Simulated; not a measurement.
**How many bands does the GW gap of NaScSe2 (I-III-VI2 or I-V-VI2 ordering, started on the rocksalt lattice) (P4/nmm) need?**

Wanted: a G0W0 gap for NaScSe2 (I-III-VI2 or I-V-VI2 ordering, started on the rocksalt lattice) (P4/nmm) that is converged in bands and cutoff, or an estimate of the limit.

Method: G0W0 on PBE, plane waves, PAW.

The structure was built from a prototype and need not be the compound's stable phase.

## (1) Set-up

The structure is tetragonal, space group P4/nmm (No. 129). Conventional cell: a = 4.013 Å, b = 4.013 Å, c = 11.700 Å, α = 90.00°, β = 90.00°, γ = 90.00°. Nearest to Na lie 6 Se at 2.87 to 3.30 Å. Nearest to Se lie 1 Sc at 2.46 Å and 5 Na at 2.87 to 3.08 Å. Nearest to Se lie 5 Sc at 2.86 Å and 1 Na at 3.30 Å. Nearest to Sc lie 6 Se at 2.46 to 2.86 Å. It derives from Na1Sc1Se2. Farther neighbours and most contacts between anions are not listed.

The structure was relaxed with PBE. The runs that relaxed it are not among those shown. The default PAW set here is soft_2. Its files were made with PBE.

## (2) 142 empty bands, screening to 48 eV

G0W0 replaces the xc potential by the self-energy, built once from these orbitals. Only a window of levels is corrected, while the sums run over the empty bands that the input names.

input.yaml

```yaml
crystal:
  lattice:
    - [4.0127046193, 0.0, 0.0]
    - [0.0, 4.0127046193, 0.0]
    - [0.0, 0.0, 11.6996061728]
  atoms:
    - { symbol: Na, position: [0.5, 0.0, 0.8880275922] }
    - { symbol: Se, position: [0.5, 0.0, 0.1513099222] }
    - { symbol: Na, position: [0.0, 0.5, 0.1119724078] }
    - { symbol: Se, position: [0.0, 0.5, 0.3944215244] }
    - { symbol: Sc, position: [0.5, 0.0, 0.3611485086] }
    - { symbol: Se, position: [0.5, 0.0, 0.6055784756] }
    - { symbol: Sc, position: [0.0, 0.5, 0.6388514914] }
    - { symbol: Se, position: [0.0, 0.5, 0.8486900778] }
kpoints:
  mp_grid: { grid: [4, 4, 2] }
hamiltonian:
  xc: pbe
scf:
  occupations: { method: fixed }
gw:
  n_empty_bands: 142
  ecut_chi: 48
  qp_bands: [v2, c2]
  qp_kpoints: band_edges
  screening: { model: contour_deformation }
```

Run with:

```console
dft run input.yaml --threads 4 --pin off --max-ram 17510MiB --backend cpu --events-out ev --progress --plain --runs-dir out
```

Numbers of over 12 decimals in the logs are rounded to 6 here.

What it wrote:

```text
Engine: dft, aarch64-unknown-linux-gnu
Pseudopotentials: kind: paw
Pseudopotential: Na, paw, valence charge 9, recommended cutoff 420 eV (normal), Na.paw
Pseudopotential: Se, paw, valence charge 16, recommended cutoff 420 eV (normal), Se.paw
Pseudopotential: Sc, paw, valence charge 11, recommended cutoff 420 eV (normal), Sc.paw
Functional definition: PBE
  parameter kappa = 0.804
  parameter beta = 0.066725
  exchange = pbe_x(kappa = kappa, mu = beta*pi^2/3)
  correlation = pbe_c(beta = beta)
Crystal: 8 atoms, lattice volume = 188.385 Å³
Basis set: ecut = 420 eV, 3687 PW (Γ)
Bands: 63, of which v1, the nominal top of the filled ones, is band 52 counted from 1 (51 counted from 0)
Symmetry: 16 space group operations
Space group: P4/nmm (ITA 129), of the structure as read, at distance tolerance 5.7e-5 Å
k-points: 12 of 32
Non-local potential: Na, projectors of the file, l = 0: 3, l = 1: 2, l = 2: 1
Non-local potential: Se, projectors of the file, l = 0: 2, l = 1: 2, l = 2: 3, l = 3: 1
Non-local potential: Sc, projectors of the file, l = 0: 3, l = 1: 2, l = 2: 3, l = 3: 1
PAW form: soft (Blöchl's): semilocal exchange-correlation on the pseudo side does not see the compensation charge
PAW one-centre angular grid: Na, 110 points (default); XC on 64 Gauss nodes
PAW one-centre angular grid: Se, 590 points (default); XC on 64 Gauss nodes
PAW one-centre angular grid: Sc, 590 points (default); XC on 64 Gauss nodes
Initial density: superposition of atomic densities (neutral atoms: chi_scale 0, normalization atom), corrected by the library's trained network
Initial wavefunctions: pseudopotential atomic-orbital guess
Functional: x = pbe(κ = 0.804, μ = 0.219515), c = pbe(β = 0.066725)
SCF iter   1: F=—  HF=-29132.133500 eV  |F-HF|=—  |Δ(HF+E_count)|=         —  Δρ=2.62e-3  dr2=3.44e-2  ethr=1.77e-3  ⟨swp⟩=4.3  Hψ=2411  notcnv=0  defer=77
preconditioner: auto → Resta (q_TF=auto, 2.471 Å⁻¹)  ε∞=5.4  [insulator: Δε(μ)=0.307 eV  Ē_g=7.264 eV  n_scr=56 (ndim 8)  ℏωp=15.3 eV  f_vac=0.037  ε∞_Penn≈5.4]
SCF iter   2: F=—  HF=-29132.129335 eV  |F-HF|=—  |Δ(HF+E_count)|=   4.17e-3  Δρ=1.77e-3  dr2=6.39e-3  ethr=3.31e-5  ⟨swp⟩=2.1  Hψ=917  notcnv=0  defer=103
SCF iter   3: F=—  HF=-29132.128695 eV  |F-HF|=—  |Δ(HF+E_count)|=   6.40e-4  Δρ=8.87e-4  dr2=2.51e-3  ethr=6.15e-6  ⟨swp⟩=2.2  Hψ=884  notcnv=0  defer=106
SCF iter   4: F=—  HF=-29132.128555 eV  |F-HF|=—  |Δ(HF+E_count)|=   1.40e-4  Δρ=2.07e-4  dr2=8.09e-5  ethr=2.41e-6  ⟨swp⟩=2.0  Hψ=1323  notcnv=0  defer=107
SCF iter   5: F=—  HF=-29132.128577 eV  |F-HF|=—  |Δ(HF+E_count)|=   2.19e-5  Δρ=5.48e-5  dr2=5.57e-6  ethr=7.77e-8  ⟨swp⟩=2.0  Hψ=874  notcnv=0  defer=58
SCF iter   6: F=—  HF=-29132.128579 eV  |F-HF|=—  |Δ(HF+E_count)|=   1.46e-6  Δρ=2.01e-5  dr2=5.83e-7  ethr=5.35e-9  ⟨swp⟩=2.0  Hψ=1266  notcnv=0  defer=58
SCF iter   7: F=-29132.128579 eV  HF=-29132.128579 eV  |F-HF|=2.63e-8  |Δ(HF+E_count)|=   4.38e-7  Δρ=5.69e-6  dr2=7.73e-8  ethr=9.62e-11  ⟨swp⟩=9.2  Hψ=2915  notcnv=0
SCF 1 converged in 7 iterations: F = -29132.128579 eV  dr2 = 7.73e-8
  greatest PAW one-centre occupation: 1.000 electrons in one spin orbital (limit 2), on the Se atom at site 7 (counted from 0), in its partial waves of l = 2
NSCF: frozen V_eff on 12 k-points
G₀W₀ screening: q 1/12
[... further progress lines ...]
SCF converged after 7 iterations
Free energy (F): -29132.128579 eV
Harris-Foulkes:  -29132.128579 eV  (|F-HF|=2.63e-8)
Internal energy: -29132.128579 eV  (E = F + TS)
E sigma→0 (E₀):  -29132.128579 eV
Fermi energy:    6.786617 eV
--- Per-component energies (eV) ---
  E_band       = -2297.631149
  E_kinetic    = 1242.379806
  E_local      = -14257.413647  (includes V_loc(G=0)·N_el)
  E_nonlocal   = -1993.573828
  E_hartree    = 6449.225675
  E_xc         = -708.474725
  E_vxc        = -757.804201  (∫ρ·V_xc dr)
  E_paw        = -10078.955120  (= ΣΔE_a)
  E_vpaw       = 570.336024  (= ΣTr[D̂ρ^β])
  E_aug_tail   = -0.002366  (compensation charges beyond the density's cutoff)
  E_ewald      = -9785.314374
  E_smearing   = -0.000000  (= −TS)
  E_closure    = -0.000000  (closes the sum)
  Σ components = -29132.128579   (vs F -29132.128579, Δ=0.00e0)
--- Band table (eV; the first three rows and the last of 12) ---
  k-point 0: bands = [... 48 lower, 6.4826, 6.4826, 6.7866, 6.7866, 6.9970, 7.4625, 8.3588, 8.5269, ... 7 higher]
  k-point 1: bands = [... 48 lower, 6.6300, 6.6300, 6.6393, 6.6393, 6.9975, 7.4618, 8.3589, 8.5269, ... 7 higher]
  k-point 2: bands = [... 48 lower, 5.7791, 6.3832, 6.5979, 6.7806, 8.0875, 8.2758, 8.8234, 8.8483, ... 7 higher]
  k-point 11: bands = [... 48 lower, 5.1801, 5.1801, 5.6606, 5.6606, 8.7201, 8.7201, 8.9082, 8.9082, ... 7 higher]
--- G₀W₀: contour deformation, 8 samples at zero and on the imaginary axis and 1 off it, 32 q-points, 142 empty bands' worth ---
  eigenvalues of the whole cell's RPA ε∞ on this k-mesh (on a slab, of 1 + 4πα/V) = 6.4323, 9.9206, 9.9206; static W/v taken at q = 0 is 0.105741
  gw.qp_kpoints: band_edges: 9 of 12 stored k-points solved, in 1 pass; an edge of the gap read off the rows below is read off those points alone
    valence top: of the k-points left out ik 6 came nearest to being solved in a further pass, in band 52 (counted from 1, as in the quasiparticle table): it holds the edge there only if its correction is more favourable than any solved in that band by at least 0.597 eV; those differ by 0.141 eV
    conduction bottom: of the k-points left out ik 6 came nearest to being solved in a further pass, in band 53 (counted from 1, as in the quasiparticle table): it holds the edge there only if its correction is more favourable than any solved in that band by at least 1.482 eV; those differ by 0.337 eV
  `?` marks the rows in doubt; gw_qp.tsv's column doubts and the gw_qp event give each row's grounds
    ik  band        ε_KS         Σx   Σc(E_QP)       V_xc       Z   E_QP_lin       E_QP  E_QP is
     0    51      6.7866   -16.9835     1.9355   -14.8876  0.6994     6.6214     6.6262  root
     0    52      6.7866   -16.9835     1.9355   -14.8876  0.6994     6.6214     6.6262  root
     0    53      6.9970    -7.8847    -5.0105   -13.9040  0.6986     7.9536     8.0058  root
     0    54      7.4625    -8.3173    -5.5250   -14.9818  0.6842     8.5622     8.6020  root
     1    51      6.6393   -16.7357     1.9770   -14.5708  0.6952     6.4429     6.4514  root
     1    52      6.6393   -16.7357     1.9770   -14.5708  0.6952     6.4429     6.4514  root
     1    53      6.9975    -7.8856    -5.0118   -13.9066  0.6986     7.9545     8.0068  root
     1    54      7.4618    -8.3151    -5.5225   -14.9765  0.6843     8.5608     8.6007  root
     2    51      6.5979   -16.7573     2.0989   -14.4508  0.6935     6.3762     6.3904  root
     2    52      6.7806   -16.9025     1.9939   -14.7315  0.6970     6.5968     6.6035  root
     2    53      8.0875    -8.9388    -5.6753   -15.7665  0.6728     9.2076     9.2400  root
     2    54      8.2758    -9.0363    -6.0411   -16.3032  0.6637     9.4785     9.5015  root
     3    51      6.6587   -16.8597     2.1222   -14.5303  0.6946     6.4374     6.4515  root
     3    52      6.7147   -16.7739     1.9562   -14.6426  0.6956     6.5333     6.5397  root
     3    53      8.0811    -8.9398    -5.6920   -15.7919  0.6726     9.2091     9.2412  root
     3    54      8.2793    -9.0191    -6.0477   -16.2890  0.6635     9.4785     9.5015  root
     4    51      6.7738   -16.8666     2.0357   -14.6466  0.6962     6.5817     6.5895  root
     4    52      6.7738   -16.8666     2.0357   -14.6466  0.6962     6.5817     6.5895  root
     4    53      9.1039   -10.1909    -6.6897   -18.2269  0.6337    10.4630    10.4502  root
     4    54      9.1039   -10.1909    -6.6897   -18.2269  0.6337    10.4630    10.4502  root
     5    51      6.7741   -16.8675     2.0362   -14.6470  0.6963     6.5820     6.5898  root
     5    52      6.7741   -16.8675     2.0362   -14.6470  0.6963     6.5820     6.5898  root
     5    53      8.9876   -10.1551    -5.9763   -17.4580  0.6536    10.3078    10.3142  root
     5    54      8.9876   -10.1551    -5.9763   -17.4580  0.6536    10.3078    10.3142  root
     7    51      6.0414   -16.7847     2.5497   -13.9362  0.6917     5.7127     5.7426  root ?
     7    52      6.3604   -16.9877     2.3325   -14.4158  0.7052     6.1073     6.1210  root
     7    53      8.5647    -9.5338    -6.0441   -16.8386  0.6576     9.8128     9.8254  root
     7    54      8.9445   -10.7283    -5.8822   -18.0231  0.6606    10.3537    10.3571  root
     9    51      5.9604   -16.9500     2.4942   -14.1659  0.6947     5.6440     5.6705  root ?
     9    52      5.9604   -16.9500     2.4942   -14.1659  0.6947     5.6440     5.6705  root ?
     9    53      8.6333    -9.8652    -5.2934   -16.3946  0.6720     9.8372     9.8693  root
     9    54      8.6333    -9.8652    -5.2934   -16.3946  0.6720     9.8372     9.8693  root
    10    51      5.7163   -17.6067     2.6267   -14.6787  0.7006     5.3844     5.4150  root ?
    10    52      5.7163   -17.6067     2.6267   -14.6787  0.7006     5.3844     5.4150  root ?
    10    53      8.4436    -9.1503    -4.7442   -14.9799  0.6868     9.4831     9.5290  root
    10    54      8.4436    -9.1503    -4.7442   -14.9799  0.6868     9.4831     9.5290  root
```

The job ended after 60 s (4 threads of Arm Neoverse V1, shared host; peak memory 0.91 GiB; 3.7 min of CPU time).

The column dr2 measures how far the density is from self-consistency, as an energy; F and HF (Harris–Foulkes) agree once it is small.

Numbers from this step:

```
bands summed                                 : 194
RPA ε∞ on this mesh (eigenvalues)            : 6.432, 9.921, 9.921
plane waves in the screening matrix          : 153
q-points in the mesh                         : 32
G0W0 gap on the mesh                         : 1.380 eV
k of the valence top                         : 0, 0, 0
k of the conduction bottom                   : 0, 0, 0
starting gap on the mesh                     : 0.2104 eV
Z at the valence top                         : 0.6994
Z at the conduction bottom                   : 0.6986
least direct G0W0 gap on the computed points : 1.380 eV
```

The gap on the mesh goes from 0.21 eV to 1.38 eV, a correction of +1.17 eV. Between the two edge states, bare exchange in place of the xc potential would open the gap by 8.12 eV, and correlation takes back 6.95 eV.

## (3) 562 empty bands, screening to 120 eV

Bands and screening cutoff are moved together, since each hides the error of the other.

Edit input.yaml of step 2 so:

```diff
@@ -21,4 +21,4 @@
 gw:
-  n_empty_bands: 142
-  ecut_chi: 48
+  n_empty_bands: 562
+  ecut_chi: 120.0
   qp_bands: [v2, c2]
```

What it wrote:

```text
[...]
Crystal: 8 atoms, lattice volume = 188.385 Å³
Basis set: ecut = 420 eV, 3687 PW (Γ)
Bands: 63, of which v1, the nominal top of the filled ones, is band 52 counted from 1 (51 counted from 0)
[... 1 set-up line as in the run before ...]
[...]
k-points: 12 of 32
[...]
SCF iter   1: F=—  HF=-29132.133500 eV  |F-HF|=—  |Δ(HF+E_count)|=         —  Δρ=2.62e-3  dr2=3.44e-2  ethr=1.77e-3  ⟨swp⟩=4.3  Hψ=2411  notcnv=0  defer=77
[...]
SCF iter   7: F=-29132.128579 eV  HF=-29132.128579 eV  |F-HF|=2.63e-8  |Δ(HF+E_count)|=   4.38e-7  Δρ=5.69e-6  dr2=7.73e-8  ethr=9.62e-11  ⟨swp⟩=9.2  Hψ=2915  notcnv=0
SCF 1 converged in 7 iterations: F = -29132.128579 eV  dr2 = 7.73e-8
[...]
NSCF: frozen V_eff on 12 k-points
G₀W₀ screening: q 1/12
[... further progress lines ...]
SCF converged after 7 iterations
Free energy (F): -29132.128579 eV
[...]
Internal energy: -29132.128579 eV  (E = F + TS)
E sigma→0 (E₀):  -29132.128579 eV
Fermi energy:    6.786617 eV
[...]
--- Band table (eV; the first three rows and the last of 12) ---
  k-point 0: bands = [... 48 lower, 6.4826, 6.4826, 6.7866, 6.7866, 6.9970, 7.4625, 8.3588, 8.5269, ... 7 higher]
  k-point 1: bands = [... 48 lower, 6.6300, 6.6300, 6.6393, 6.6393, 6.9975, 7.4618, 8.3589, 8.5269, ... 7 higher]
  k-point 2: bands = [... 48 lower, 5.7791, 6.3832, 6.5979, 6.7806, 8.0875, 8.2758, 8.8234, 8.8483, ... 7 higher]
  k-point 11: bands = [... 48 lower, 5.1801, 5.1801, 5.6606, 5.6606, 8.7201, 8.7201, 8.9082, 8.9082, ... 7 higher]
[...]
0    51      6.7866   -16.9835     1.4219   -14.8876  0.6930     6.1765     6.1126  root
     0    52      6.7866   -16.9835     1.4219   -14.8876  0.6930     6.1765     6.1126  root
     0    53      6.9970    -7.8847    -5.3098   -13.9040  0.6948     7.6432     7.7065  root
     0    54      7.4625    -8.3173    -5.8510   -14.9818  0.6800     8.2206     8.2761  root
     1    51      6.6393   -16.7357     1.4839   -14.5708  0.6891     6.0205     5.9583  root
     1    52      6.6393   -16.7357     1.4839   -14.5708  0.6891     6.0205     5.9583  root
     1    53      6.9975    -7.8856    -5.3113   -13.9066  0.6948     7.6439     7.7072  root
     1    54      7.4618    -8.3151    -5.8484   -14.9765  0.6801     8.2193     8.2749  root
[...]
10    51      5.7163   -17.6067     2.1135   -14.6787  0.6947     4.9576     4.9017  root
    10    52      5.7163   -17.6067     2.1135   -14.6787  0.6947     4.9576     4.9017  root
    10    53      8.4436    -9.1503    -5.1069   -14.9799  0.6807     9.1061     9.1662  root
    10    54      8.4436    -9.1503    -5.1069   -14.9799  0.6807     9.1061     9.1662  root
```

Wall time 15 min (4 threads); peak memory 3 GiB.

This step gave:

```
bands summed                                 : 614
RPA ε∞ on this mesh (eigenvalues)            : 6.327, 9.820, 9.820
plane waves in the screening matrix          : 553
q-points in the mesh                         : 32
G0W0 gap on the mesh                         : 1.594 eV
k of the valence top                         : 0, 0, 0
k of the conduction bottom                   : 0, 0, 0
starting gap on the mesh                     : 0.2104 eV
Z at the valence top                         : 0.6930
Z at the conduction bottom                   : 0.6948
least direct G0W0 gap on the computed points : 1.594 eV
```

Against the run with 4×4×2 mesh, 142 empty bands, screening to 48 eV, the gap moves by +0.21 eV.

## (4) Convergence and cost

Times are wall times on 4 threads of Arm Neoverse V1, shared host. The host was busy with other work, so they are no guide to cost.

| mesh | files | frequency | bands summed | cutoff (eV) | start (eV) | G0W0 (eV) | time | host memory (GiB) |
| --- | --- | --- | --- | --- | --- | --- | --- | --- |
| 4×4×2 | default PAW | contour deformation | 194 | 48 | 0.210 | 1.380 | 60 s | 0.91 |
| 4×4×2 | default PAW | contour deformation | 614 | 120 | 0.210 | 1.594 | 15 min | 3.0 |

The parts of the quasiparticle energy at the two band edges (eV; QP = start + Σx + Σc − Vxc):

| run | edge | start | Σx | Σc | Vxc | Z | QP |
| --- | --- | --- | --- | --- | --- | --- | --- |
| 194 bands | valence top | 6.79 | -16.98 | 1.94 | -14.89 | 0.70 | 6.63 |
| 194 bands | conduction bottom | 7.00 | -7.88 | -5.01 | -13.90 | 0.70 | 8.01 |
| 614 bands | valence top | 6.79 | -16.98 | 1.42 | -14.89 | 0.69 | 6.11 |
| 614 bands | conduction bottom | 7.00 | -7.88 | -5.31 | -13.90 | 0.69 | 7.71 |

## (5) What came out

| Quantity | Value |
| --- | --- |
| 194 bands, 48 eV | 1.380 eV |
| 614 bands, 120 eV | 1.594 eV |
| estimated limit in bands and cutoff | 1.69 eV |
| mesh and start | 4×4×2, PBE |

What this shows: A line in one over the bands through the two rungs gives 1.69 eV, +0.10 eV from the top rung; with two points alone it is an unchecked estimate. The rungs stand 0.31 eV (194 bands) and 0.10 eV (614 bands) from it. From 194 to 614 bands the gap moves by +0.21 eV while the time grows 15-fold. Σc changes by −0.51 eV at the valence top and −0.30 eV at the conduction bottom, so the levels themselves move more than the gap between them. The 4×4×2 mesh is coarse for this cell (its supercell is 16 Å along the shortest edge). The RPA ε∞ on it, from the PBE start, is 6.33 and 9.82; such meshes misread the long-range screening, most where the gap is narrow. The many-body steps are scalar-relativistic: spin-orbit coupling is not in them.

[Paths, hosts, dates, memory and timing lines, banners, echoed tables and standing remarks are left out of the program output.]

[Logs are printed without paths, hosts, clocks, repeated set-up lines and the standing remarks that a program may print on its own settings, such as how far it seeks lower states.]

[Runs of the session that timed out or met a known fault of the program may be left out.]

[Cells called generated may have been cut or substituted from an entry of the Crystallography Open Database or the Materials Project.]

[Hosts, paths, dates, database ids (printed as entryN), source tags and the programs' standing remarks are cut or masked in the printed files.]
